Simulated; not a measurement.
Cd4TeSe3 (ordered model alloy, started on the CdTe lattice) (Amm2), computed twice by G0W0.

The structure is orthorhombic, space group Amm2 (No. 38). The conventional cell has a = 4.321 Å, b = 8.644 Å, c = 12.209 Å, α = 90.00°, β = 90.00°, γ = 90.00°. Nearest to Cd lie 3 Se at 2.61 to 2.62 Å and 1 Te at 2.74 Å. Cd has 2 Se at 2.59 Å and 2 Te at 2.73 Å nearest. Nearest to Cd lie 4 Se at 2.63 to 2.64 Å. Nearest to Te lie 4 Cd at 2.73 to 2.74 Å. Nearest to Se lie 4 Cd at 2.59 to 2.64 Å. Nearest to Se lie 4 Cd at 2.61 to 2.63 Å. It derives from CdTe. Farther neighbours and most contacts between anions are not listed.

```yaml
crystal:
  lattice:
    - [-0.00058, 6.10438, -6.11182]
    - [6.11182, 6.10438, 0.00058]
    - [6.11124, 0.00000, -6.11124]
  atoms:
    - { symbol: Cd, position: [0.00531, 0.98584, 0.00443] }
    - { symbol: Cd, position: [0.01035, 0.51035, 0.98965] }
    - { symbol: Cd, position: [0.48584, 0.50531, 0.00443] }
    - { symbol: Cd, position: [0.49868, 0.99868, 0.00132] }
    - { symbol: Cd, position: [0.01035, 0.51035, 0.48965] }
    - { symbol: Cd, position: [0.00531, 0.98584, 0.50443] }
    - { symbol: Cd, position: [0.49868, 0.99868, 0.50132] }
    - { symbol: Cd, position: [0.48584, 0.50531, 0.50443] }
    - { symbol: Te, position: [0.87424, 0.37424, 0.87576] }
    - { symbol: Se, position: [0.87247, 0.87765, 0.87494] }
    - { symbol: Se, position: [0.37547, 0.87547, 0.87453] }
    - { symbol: Se, position: [0.37765, 0.37247, 0.87494] }
    - { symbol: Se, position: [0.87247, 0.87765, 0.37494] }
    - { symbol: Te, position: [0.87424, 0.37424, 0.37576] }
    - { symbol: Se, position: [0.37765, 0.37247, 0.37494] }
    - { symbol: Se, position: [0.37547, 0.87547, 0.37453] }
```

The structure was relaxed with LDA. The runs that relaxed it are not among those shown. Spin-orbit coupling is left out unless a run names it.

The first (start LDA, 2×2×2 mesh, 958 empty bands, screening to 95 eV, PAW set soft_1 files; 4 threads of Arm Neoverse V1, shared host) gave, on its mesh: starting gap 0.12 eV, G0W0 gap 0.81 eV, RPA ε∞ (mean) 1067.47, 20 min.

The second gave: starting gap 0.12 eV, G0W0 gap 0.71 eV, RPA ε∞ (mean) 1092.52, 2.5 min.

What was changed in the input? Choose among start, files, mesh, bands and cutoff, frequency model or another key.

Changed: empty bands from 958 to 242 and screening cutoff (eV) from 95.0 to 38. The starting gap stayed, which rules out the functional and points to the GW step. Other changes could give like numbers; this is the one that was made.

Limits: not at the basis limit; screening runs away on this mesh; no spin-orbit coupling; coarse k mesh.

[Paths, hosts, dates, memory and timing lines, banners, echoed tables and standing remarks are left out of the program output.]

[Logs are printed without paths, hosts, clocks, repeated set-up lines and the standing remarks that a program may print on its own settings, such as how far it seeks lower states.]

[Runs of the session that timed out or met a known fault of the program may be left out.]

[Cells called generated may have been cut or substituted from an entry of the Crystallography Open Database or the Materials Project.]

[Hosts, paths, dates, database ids (printed as entryN), source tags and the programs' standing remarks are cut or masked in the printed files.]
